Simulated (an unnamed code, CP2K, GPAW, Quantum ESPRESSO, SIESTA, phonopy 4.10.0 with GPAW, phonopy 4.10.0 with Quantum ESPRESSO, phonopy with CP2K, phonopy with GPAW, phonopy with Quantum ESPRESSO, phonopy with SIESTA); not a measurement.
# ScB (Pm-3m): phonons from several programs

Wanted: supercells of ScB (Pm-3m) of one size, with several sources of forces.

Calculated with Quantum ESPRESSO 7.5; DFT LDA, scalar-relativistic, plane waves, JTH PAW pseudopotentials (first level).

Most raw output is cut from this account.

The structure was built from a prototype and need not be the compound's stable phase.

## (1) Set-up

The structure is cubic, space group Pm-3m (No. 221). Conventional cell: a = 3.232 Å, b = 3.232 Å, c = 3.232 Å, α = 90.00°, β = 90.00°, γ = 90.00°. Nearest to Sc lie 8 B at 2.80 Å. Nearest to B lie 8 Sc at 2.80 Å. Farther neighbours are not listed.

Coordinates:

```cif
data_structure
_symmetry_space_group_name_H-M 'Pm-3m'
_symmetry_Int_Tables_number 221
_cell_length_a 3.2316
_cell_length_b 3.2316
_cell_length_c 3.2316
_cell_angle_alpha 90.000
_cell_angle_beta 90.000
_cell_angle_gamma 90.000
_cell_volume 33.75
loop_
_atom_site_label
_atom_site_type_symbol
_atom_site_symmetry_multiplicity
_atom_site_Wyckoff_symbol
_atom_site_fract_x
_atom_site_fract_y
_atom_site_fract_z
_atom_site_occupancy
Sc1 Sc 1 b 0.50000 0.50000 0.50000 1
B1 B 1 a 0.00000 0.00000 0.00000 1
```

## (2) A first look

A cheap run with smearing and empty bands tells whether the crystal has a gap, which sets the smearing width and the k meshes later on.

This step: DFT LDA, scalar-relativistic, plane waves, PAW; PAW set soft_1 (unnamed code).

Contents of input.yaml:

```yaml
crystal:
  lattice:
    - [3.23161, 0.0, 0.0]
    - [0.0, 3.23161, 0.0]
    - [0.0, 0.0, 3.23161]
  atoms:
    - { symbol: Sc, position: [0.5, 0.5, 0.5] }
    - { symbol: B, position: [0.0, 0.0, 0.0] }
kpoints:
  mp_grid: { grid: [6, 6, 6] }
hamiltonian:
  xc: lda
  pseudopotentials: { kind: paw, paw: { folder: soft_1 }, xc_functional: pbe }
scf:
  occupations: { method: gaussian, width: 0.1 }
output:
  forces: true
  stress: true
  eigenvalues: true
```

Launch:

```console
dft run input.yaml --threads 4 --pin off --max-ram 9216MiB --backend cpu --events-out ev --progress --plain --runs-dir out
```

It took 0.96 s on 4 threads of AMD EPYC 9R45, shared host; peak memory 0.33 GiB; 1.2 s of CPU time.

Worked out from the results:

- pressure: -24.09 GPa
- volume per atom: 16.87 Å³
- gap on the k-mesh: 0 eV

No gap opens on this mesh, so smearing is kept; the start stands at -24 GPa.

## (3) Relaxing the cell, Quantum ESPRESSO LDA

A level has its own equilibrium cell, which is sought here; levels that aren't relaxed below take the first one's cell. Plane waves with JTH PAW potentials: the basis doesn't move with the atoms and converges with the cutoff.

This step: DFT LDA, scalar-relativistic, plane waves, JTH PAW pseudopotentials (Quantum ESPRESSO 7.5).

Contents of relax.py:

```python
import os
import numpy as np
from ase.io import read, write
from ase.calculators.espresso import Espresso, EspressoProfile
from ase.constraints import FixSymmetry
from ase.optimize import BFGS
from ase.filters import FrechetCellFilter

def calculator(label):
    return Espresso(profile=EspressoProfile(command='mpirun -n 4 pw.x -nk 4', pseudo_dir=os.path.abspath('pseudo')), directory=label,
                    pseudopotentials={'Sc': 'Sc.upf', 'B': 'B.upf'}, kpts=(14, 14, 14),
                    input_data=dict(ecutwfc=54.0, ecutrho=270.0, occupations='smearing', smearing='fd', degauss=0.00735, conv_thr=1e-10,
                                    mixing_beta=0.7, electron_maxstep=200, tprnfor=True, tstress=True))

atoms = read('POSCAR')
atoms.set_constraint(FixSymmetry(atoms, symprec=1e-3))
atoms.calc = calculator('relax')
opt = BFGS(FrechetCellFilter(atoms), trajectory='relax.traj')
if not opt.run(fmax=0.002, steps=80):
    raise RuntimeError('relaxation not converged')
print('cell', atoms.cell.cellpar().round(4), 'volume per atom', round(atoms.get_volume() / len(atoms), 4))
```

Contents of POSCAR:

```
Sc B 
 1.0000000000000000
     3.2316099999999999    0.0000000000000000    0.0000000000000000
     0.0000000000000000    3.2316099999999999    0.0000000000000000
     0.0000000000000000    0.0000000000000000    3.2316099999999999
 Sc  B  
   1   1
Direct
  0.5000000000000000  0.5000000000000000  0.5000000000000000
  0.0000000000000000  0.0000000000000000  0.0000000000000000
```

Launch:

```console
python relax.py
```

The steps of the relaxation:

```csv
step,energy less that of the first step (eV),volume (Å³)
1,0.0000,33.75
2,-0.2523,31.99
3,-0.8791,23.70
4,-0.8906,24.73
5,-0.8915,24.50
6,-0.8915,24.50
```

```csv
"conventional cell, symmetrised",before,after,change
a (Å),3.232,2.904,-10.1 %
b (Å),3.232,2.904,-10.1 %
c (Å),3.232,2.904,-10.1 %
volume (Å³/atom),16.87,12.25,-27.4 %
```

Final coordinates:

```xyz
2
Lattice="2.9042 0.0000 0.0000 0.0000 2.9042 0.0000 0.0000 0.0000 2.9042" Properties=species:S:1:pos:R:3 pbc="T T T"
Sc    1.4521    1.4521    1.4521
B     0.0000    0.0000    0.0000
```

Worked out from the results:

```yaml
volume_per_atom: 12.25 Å³
```

The cutoff is raised for this step, since the stress converges more slowly than the forces and a low one would shrink the cell.

## (4) Displaced cells, Quantum ESPRESSO LDA (own cell)

Moving one atom of a 2×2×2 supercell by 0.02 Å and reading all forces gives a row of force constants; symmetry keeps the number of cells small.

Contents of forces.py:

```python
import os
import numpy as np
from ase.io import read, write
from ase.calculators.espresso import Espresso, EspressoProfile
from glob import glob

def calculator(label):
    return Espresso(profile=EspressoProfile(command='mpirun -n 4 pw.x -nk 4', pseudo_dir=os.path.abspath('pseudo')), directory=label,
                    pseudopotentials={'Sc': 'Sc.upf', 'B': 'B.upf'}, kpts=(6, 6, 6),
                    input_data=dict(ecutwfc=40.0, ecutrho=200.0, occupations='smearing', smearing='fd', degauss=0.00735, conv_thr=1e-10,
                                    mixing_beta=0.7, electron_maxstep=200, tprnfor=True, tstress=False))

forces = []
for name in sorted(glob('POSCAR-*')):
    atoms = read(name, format='vasp')
    atoms.calc = calculator(name.replace('POSCAR', 'disp'))
    forces.append(atoms.get_forces())
    print(name, 'energy', round(atoms.get_potential_energy(), 6), 'eV  largest force', round(float(abs(forces[-1]).max()), 5), 'eV/A', flush=True)
np.save('forces.npy', np.array(forces))
```

Contents of POSCAR:

```
Sc B 
 1.0000000000000000
     2.9042186999999990    0.0000000000000000    0.0000000000000000
     0.0000000000000000    2.9042186999999990    0.0000000000000000
     0.0000000000000000    0.0000000000000000    2.9042186999999990
 Sc  B  
   1   1
Direct
  0.5000000000000000  0.5000000000000000  0.5000000000000000
  0.0000000000000000  0.0000000000000000  0.0000000000000000
```

Contents of displace.py:

```python
import phonopy
from phonopy.interface.calculator import read_crystal_structure, write_supercells_with_displacements

cell, info = read_crystal_structure('POSCAR', interface_mode='vasp')
ph = phonopy.Phonopy(cell, supercell_matrix=[2, 2, 2], primitive_matrix='P')
ph.generate_displacements(distance=0.02)
write_supercells_with_displacements('vasp', ph.supercell, ph.supercells_with_displacements)
ph.save('phonopy_disp.yaml')
print(len(ph.supercells_with_displacements), 'displaced supercells of', len(ph.supercell), 'atoms')
```

Launch:

```console
python displace.py
python forces.py
```

The largest force components lie between 0.13 and 0.21 eV/Å. The forces are taken at 40 Ry, well under the cutoff of the relaxation, so they carry a larger basis error.

## (5) Force constants by phonopy, Quantum ESPRESSO LDA (own cell)

Forces over shifts give the constants, symmetry fills in the rest, and the drift of the forces is removed so that the acoustic modes vanish at Γ. Only wavevectors that fit the supercell are exact.

Contents of phonons.py:

```python
import numpy as np
import phonopy

ph = phonopy.load('phonopy_disp.yaml', produce_fc=False, is_nac=False)
f = np.load('forces.npy')
ph.forces = f - f.mean(axis=1, keepdims=True)
ph.produce_force_constants()
ph.symmetrize_force_constants()
ph.run_mesh([2, 2, 2], is_gamma_center=True)
for q, w, x in zip(ph.mesh.qpoints, ph.mesh.weights, ph.mesh.frequencies):
    print('q', np.round(q, 4), 'weight', w, 'THz', np.round(x, 3))
ph.run_mesh([15, 15, 15], is_gamma_center=True)
ph.run_thermal_properties(temperatures=[100, 300], cutoff_frequency=0.05)
for t, F, S, C in zip(*ph.thermal_properties.thermal_properties):
    print(f'T {t:.0f} K  F {F:.3f} kJ/mol  S {S:.3f} J/K/mol  Cv {C:.3f} J/K/mol')
```

Launch:

```console
python phonons.py
```

Worked out from the results:

| Quantity | Value |
| --- | --- |
| share of modes beyond 3i cm⁻¹ on the dense interpolated mesh | 0 |
| lowest frequency on the path | 0 cm⁻¹ |
| highest optical zone-centre mode (no LO-TO term) | 361.3 cm⁻¹ |
| lowest optical zone-centre mode | 361.3 cm⁻¹ |
| lowest mode on the q mesh (acoustic ones at the zone centre apart) | 87.54 cm⁻¹ |

No LO-TO term; unit eigenvectors of the mass-weighted matrix. Modes at Γ, with each element's share of the kinetic energy:

```csv
mode,frequency (cm⁻¹),symmetry,Sc %,B %
1,0.0,T1u,81,19
2,0.0,T1u,81,19
3,0.0,T1u,81,19
4,361.3,T1u,19,81
5,361.3,T1u,19,81
6,361.3,T1u,19,81
```

Displacements in mode 6 (361.3 cm⁻¹), the largest set to 1:
```
Sc1 -0.24  0.00  0.00
B2   1.00  0.00  0.00
```

Frequencies (cm⁻¹) at each irreducible wavevector; negative means imaginary. Frequencies by wavevector:

```csv
q (fractions),star,mode 1,mode 2,mode 3,mode 4,mode 5,mode 6
0 0 0,1,0,0,0,361.3,361.3,361.3
-0.5 0 0,3,176.2,176.2,345.5,350.9,350.9,454.4
-0.5 -0.5 0,3,87.54,119.3,119.3,392.4,531.6,531.6
-0.5 -0.5 -0.5,1,312.2,312.2,312.2,480.2,480.2,480.2
```

Phonopy, no LO-TO term. The phonon branches at the labelled points (cm⁻¹):

```csv
point,branch 1,branch 2,branch 3,branch 4,branch 5,branch 6
Γ,0,0,0,361,361,361
halfway,122,122,242,357,357,412
X,176,176,346,351,351,454
halfway,139,149,206,372,477,495
M,88,119,119,392,532,532
halfway,120,133,236,364,413,461
Γ,0,0,0,361,361,361
halfway,168,186,186,443,443,450
R,312,312,312,480,480,480
halfway,132,211,244,419,486,498
X,176,176,346,351,351,454
jump to R,312,312,312,480,480,480
halfway,226,226,229,438,512,512
M,88,119,119,392,532,532
```

The phonon density of states has structure finer than the step of the table below, so its rows give means over 20 cm⁻¹, whole bins alone (the curve runs from -10 to 557 cm⁻¹). Peaks (cm⁻¹: height): B 125.4: 0.00495, 360.7: 0.0203, 424.8: 0.0129, 496.1: 0.0223; Sc 125.4: 0.0243, 214.5: 0.0171, 496.1: 0.00674.

Phonopy on the run's constants, 19x19x19 mesh, Gaussian sigma 4.0 cm-1. Phonon density of states against wavenumber; means over each step; values in 1/cm⁻¹/cell:

```csv
wavenumber (cm⁻¹),B,Sc
0,3.6e-6,1.7e-5
20,1.4e-5,6.3e-5
40,6.4e-5,2.6e-4
60,1.8e-4,7.6e-4
80,3.5e-4,0.00158
100,8.8e-4,0.00534
120,0.00369,0.0192
140,0.00358,0.0190
160,0.00272,0.0151
180,0.00245,0.0125
200,0.00336,0.0133
220,0.00344,0.0152
240,0.00188,0.00994
260,0.00122,0.00631
280,7.4e-4,0.00408
300,2.9e-4,0.00199
320,1.3e-4,3.6e-4
340,6.3e-4,1.1e-4
360,0.0161,0.00127
380,0.0173,0.00138
400,0.0138,0.00153
420,0.0110,0.00182
440,0.0109,0.00233
460,0.0134,0.00319
480,0.0160,0.00455
500,0.0186,0.00583
520,0.00694,0.00287
540,4.2e-4,2.0e-4
```

The lowest mode on the 2×2×2 mesh, acoustic ones at Γ apart, lies at 88 cm⁻¹.

## (6) The level's own cell, GPAW LDA

A level has its own equilibrium cell, which is sought here; levels that aren't relaxed below take the first one's cell. Plane waves don't move with the atoms and converge with the cutoff; the PAW setups add fixed atomic parts.

This step: DFT LDA, scalar-relativistic, plane waves, GPAW PAW setups (GPAW 26.7.0).

Contents of relax.py:

```python
import os
import numpy as np
from ase.io import read, write
from gpaw import GPAW, PW, FermiDirac
from ase.constraints import FixSymmetry
from ase.optimize import BFGS
from ase.filters import FrechetCellFilter

def calculator(label):
    return GPAW(mode=PW(850), xc='LDA', kpts={'size': (14, 14, 14), 'gamma': True}, occupations=FermiDirac(0.1),
                convergence={'forces': 1e-4, 'density': 1e-7}, maxiter=200, txt=label + '.txt')

atoms = read('POSCAR')
atoms.set_constraint(FixSymmetry(atoms, symprec=1e-3))
atoms.calc = calculator('relax')
opt = BFGS(FrechetCellFilter(atoms), trajectory='relax.traj')
if not opt.run(fmax=0.002, steps=80):
    raise RuntimeError('relaxation not converged')
print('cell', atoms.cell.cellpar().round(4), 'volume per atom', round(atoms.get_volume() / len(atoms), 4))
```

POSCAR is that of step 4.

Launch:

```console
mpirun -n 4 gpaw python relax.py
```

Little changed from the start: no atom moved by 0.005 Å and no cell edge by 0.1 %.

Worked out from the results:

```
volume per atom : 12.22 Å³
```

Its volume is 0.2 % below that of the first level. The cutoff is raised for this step, since the stress converges more slowly than the forces and a low one would shrink the cell.

## (7) Displaced cells, GPAW LDA (own cell)

Contents of forces.py:

```python
import os
import numpy as np
from ase.io import read, write
from gpaw import GPAW, PW, FermiDirac
from glob import glob
from ase.parallel import parprint, world

def calculator(label):
    return GPAW(mode=PW(650), xc='LDA', kpts={'size': (6, 6, 6), 'gamma': True}, occupations=FermiDirac(0.1),
                convergence={'forces': 1e-4, 'density': 1e-7}, maxiter=200, txt=label + '.txt')

forces = []
for name in sorted(glob('POSCAR-*')):
    atoms = read(name, format='vasp')
    atoms.calc = calculator(name.replace('POSCAR', 'disp'))
    forces.append(atoms.get_forces())
    parprint(name, 'energy', round(atoms.get_potential_energy(), 6), 'eV  largest force', round(float(abs(forces[-1]).max()), 5), 'eV/A', flush=True)
if world.rank == 0:
    np.save('forces.npy', np.array(forces))
```

Contents of POSCAR:

```
Sc B 
 1.0000000000000000
     2.9018265000000003    0.0000000000000000    0.0000000000000000
     0.0000000000000000    2.9018265000000003    0.0000000000000000
     0.0000000000000000    0.0000000000000000    2.9018265000000003
 Sc  B  
   1   1
Direct
  0.5000000000000000  0.5000000000000000  0.5000000000000000
  0.0000000000000000  0.0000000000000000  0.0000000000000000
```

displace.py is that of step 4.

Launch:

```console
python displace.py
mpirun -n 4 gpaw python forces.py
```

Worked out from the results:

```yaml
net_force_left_over_by_displaced_cell: 1.00e-5, 0 eV/Å
```

The largest force components lie between 0.13 and 0.21 eV/Å. The forces are taken at 650 eV, well under the cutoff of the relaxation, so they carry a larger basis error.

## (8) Force constants by phonopy, GPAW LDA (own cell)

phonons.py is that of step 5.

Launch:

```console
python phonons.py
```

Numbers from this step:

```
highest optical zone-centre mode (no LO-TO term) : 361.1 cm⁻¹
lowest optical zone-centre mode                  : 361.1 cm⁻¹
```

No LO-TO term; unit eigenvectors of the mass-weighted matrix. Modes at Γ, with each element's share of the kinetic energy:

```csv
mode,frequency (cm⁻¹),symmetry,Sc %,B %
1,0.0,T1u,81,19
2,0.0,T1u,81,19
3,0.0,T1u,81,19
4,361.1,T1u,19,81
5,361.1,T1u,19,81
6,361.1,T1u,19,81
```

Frequencies (cm⁻¹) at each irreducible wavevector; negative means imaginary. Frequencies by wavevector:

```csv
q (fractions),star,mode 1,mode 2,mode 3,mode 4,mode 5,mode 6
0 0 0,1,0,0,0,361.1,361.1,361.1
-0.5 0 0,3,176.5,176.5,345.5,351.8,351.8,455.1
-0.5 -0.5 0,3,87.54,119,119,391.8,531.8,531.8
-0.5 -0.5 -0.5,1,312.6,312.6,312.6,480.8,480.8,480.8
```

Phonopy, no LO-TO term. The phonon branches at the labelled points (cm⁻¹):

```csv
point,branch 1,branch 2,branch 3,branch 4,branch 5,branch 6
Γ,0,0,0,361,361,361
halfway,122,122,242,358,358,412
X,176,176,346,352,352,455
halfway,139,149,206,372,477,495
M,88,119,119,392,532,532
halfway,120,133,236,364,414,461
Γ,0,0,0,361,361,361
halfway,168,186,186,443,443,451
R,313,313,313,481,481,481
halfway,133,212,245,419,486,499
X,176,176,346,352,352,455
jump to R,313,313,313,481,481,481
halfway,226,226,230,438,512,512
M,88,119,119,392,532,532
```

The phonon density of states has structure finer than the step of the table below, so its rows give means over 20 cm⁻¹, whole bins alone (the curve runs from -10 to 557 cm⁻¹). Peaks (cm⁻¹: height): B 129.0: 0.00496, 360.8: 0.0203, 425.0: 0.0129, 496.3: 0.0223; Sc 125.5: 0.0243, 214.6: 0.0171, 496.3: 0.00673.

Phonopy on the run's constants, 19x19x19 mesh, Gaussian sigma 4.0 cm-1. Table of phonon density of states by wavenumber; means over each step; values in 1/cm⁻¹/cell:

```csv
wavenumber (cm⁻¹),B,Sc
0,3.6e-6,1.7e-5
20,1.4e-5,6.0e-5
40,6.4e-5,2.6e-4
60,1.8e-4,7.6e-4
80,3.5e-4,0.00156
100,8.6e-4,0.00524
120,0.00367,0.0190
140,0.00360,0.0191
160,0.00273,0.0151
180,0.00246,0.0125
200,0.00336,0.0133
220,0.00343,0.0152
240,0.00189,0.00997
260,0.00123,0.00635
280,7.4e-4,0.00409
300,2.9e-4,0.00202
320,1.3e-4,3.8e-4
340,5.4e-4,1.0e-4
360,0.0159,0.00125
380,0.0175,0.00137
400,0.0137,0.00152
420,0.0109,0.00180
440,0.0108,0.00232
460,0.0133,0.00317
480,0.0159,0.00452
500,0.0187,0.00585
520,0.00710,0.00293
540,4.5e-4,2.1e-4
```

The highest mode goes from 531.6 cm⁻¹ in the first level to 531.8 cm⁻¹, in a cell 0.2 % smaller.

## (9) The two compared: Quantum ESPRESSO LDA JTH PAW 40 (own cell) and GPAW LDA 650 (own cell)

Modes are matched by rank at each shared wavevector, so modes of unlike symmetry can be paired where their order differs.

Worked out from the results:

| Property | Result |
| --- | --- |
| root-mean-square difference | 0.45 cm⁻¹ |
| largest difference | 0.94 cm⁻¹ |
| root-mean-square difference on the path | 0.3 cm⁻¹ |
| largest difference on the path | 0.9 cm⁻¹ |

The 12 of 21 modes that differ most. Frequencies side by side:

```csv
q (reciprocal lattice),mode,Quantum ESPRESSO LDA JTH PAW 40 (own cell) (cm⁻¹),GPAW LDA 650 (own cell) (cm⁻¹)
-0.5 0 0,1,176.2,176.5
-0.5 0 0,2,176.2,176.5
-0.5 0 0,4,350.9,351.8
-0.5 0 0,5,350.9,351.8
-0.5 0 0,6,454.4,455.1
-0.5 -0.5 0,4,392.4,391.8
-0.5 -0.5 -0.5,1,312.2,312.6
-0.5 -0.5 -0.5,2,312.2,312.6
-0.5 -0.5 -0.5,3,312.2,312.6
-0.5 -0.5 -0.5,4,480.2,480.8
-0.5 -0.5 -0.5,5,480.2,480.8
-0.5 -0.5 -0.5,6,480.2,480.8
```

Lines: Quantum ESPRESSO LDA JTH PAW 40 (own cell). Phonon branches along the path, in cm⁻¹:

(Unchanged from step 5.)

The same for GPAW LDA 650 (own cell):

```csv
point,branch 1,branch 2,branch 3,branch 4,branch 5,branch 6
Γ,0,0,0,361,361,361
X,176,176,346,352,352,455
M,88,119,119,392,532,532
Γ,0,0,0,361,361,361
R,313,313,313,481,481,481
X,176,176,346,352,352,455
R,313,313,313,481,481,481
M,88,119,119,392,532,532
```

Differences on the mesh leave out the acoustic modes at Γ and count each listed wavevector once.

The largest difference on the solved modes is 0.94 cm⁻¹, 0.18 % of the first level's highest frequency.

## (10) Displaced cells, SIESTA LDA DZ

Strictly confined atomic orbitals (DZ) keep the basis small; forces then carry an error of the basis and a ripple from the real-space grid.

This step: DFT LDA, numerical atomic orbitals (DZ), PseudoDojo norm-conserving pseudopotentials converted to PSML (SIESTA 5.4.2).

Contents of forces.py:

```python
import os
import numpy as np
from ase.io import read, write
from ase.units import Rydberg
from ase.calculators.siesta import Siesta
from ase.calculators.siesta.parameters import Species
from glob import glob

def calculator(label):
    return Siesta(label='siesta', directory=label, command='mpirun -n 4 siesta < PREFIX.fdf > PREFIX.out', xc='PW92', basis_set='DZ',
                  energy_shift=0.002 * Rydberg, mesh_cutoff=800 * Rydberg, spin='non-polarized', pseudo_path=os.path.abspath('pseudo'), symlink_pseudos=True,
                  species=[Species(symbol=e, basis_set='DZ', pseudopotential=e + '.psml') for e in ['Sc', 'B']],
                  fdf_arguments={'kgrid.MonkhorstPack': ['6 0 0 0.0', '0 6 0 0.0', '0 0 6 0.0'], 'SCF.DM.Tolerance': 1e-6, 'MaxSCFIterations': 200, 'SCF.MustConverge': True,
                                 'ElectronicTemperature': '0.1 eV', 'SCF.Mixer.Weight': 0.2, 'SCF.Mixer.History': 8, 'Diag.ParallelOverK': True,
                                 'Grid.CellSampling': ['0.5 0.5 0.0', '0.5 0.0 0.5', '0.0 0.5 0.5']})

forces = []
for name in sorted(glob('POSCAR-*')):
    atoms = read(name, format='vasp')
    atoms.calc = calculator(name.replace('POSCAR', 'disp'))
    forces.append(atoms.get_forces())
    print(name, 'energy', round(atoms.get_potential_energy(), 6), 'eV  largest force', round(float(abs(forces[-1]).max()), 5), 'eV/A', flush=True)
np.save('forces.npy', np.array(forces))
```

Contents of POSCAR:

```
Sc B 
 1.0000000000000000
     2.9042186999999990    0.0000000000000000    0.0000000000000000
     0.0000000000000000    2.9042186999999990    0.0000000000000000
     0.0000000000000000    0.0000000000000000    2.9042186999999990
 Sc  B  
   1   1
Direct
  0.5000000000000000  0.5000000000000000  0.5000000000000000
  0.0000000000000000  0.0000000000000000  0.0000000000000000
```

displace.py is that of step 7.

Launch:

```console
python displace.py
python forces.py
```

Numbers from this step:

```yaml
net_force_left_over_by_displaced_cell: 7.40e-4, 2.00e-5 eV/Å
```

The largest force components lie between 0.14 and 0.23 eV/Å.

(Part 1 of 2 ends here.)

[Host names and launcher messages were left out of these logs when they were recorded.]

[Logs are printed without paths, hosts, clocks, repeated set-up lines and the standing remarks that a program may print on its own settings, such as how far it seeks lower states.]

[Hosts, paths, dates, database ids (printed as entryN), source tags and the programs' standing remarks are cut or masked in the printed files.]
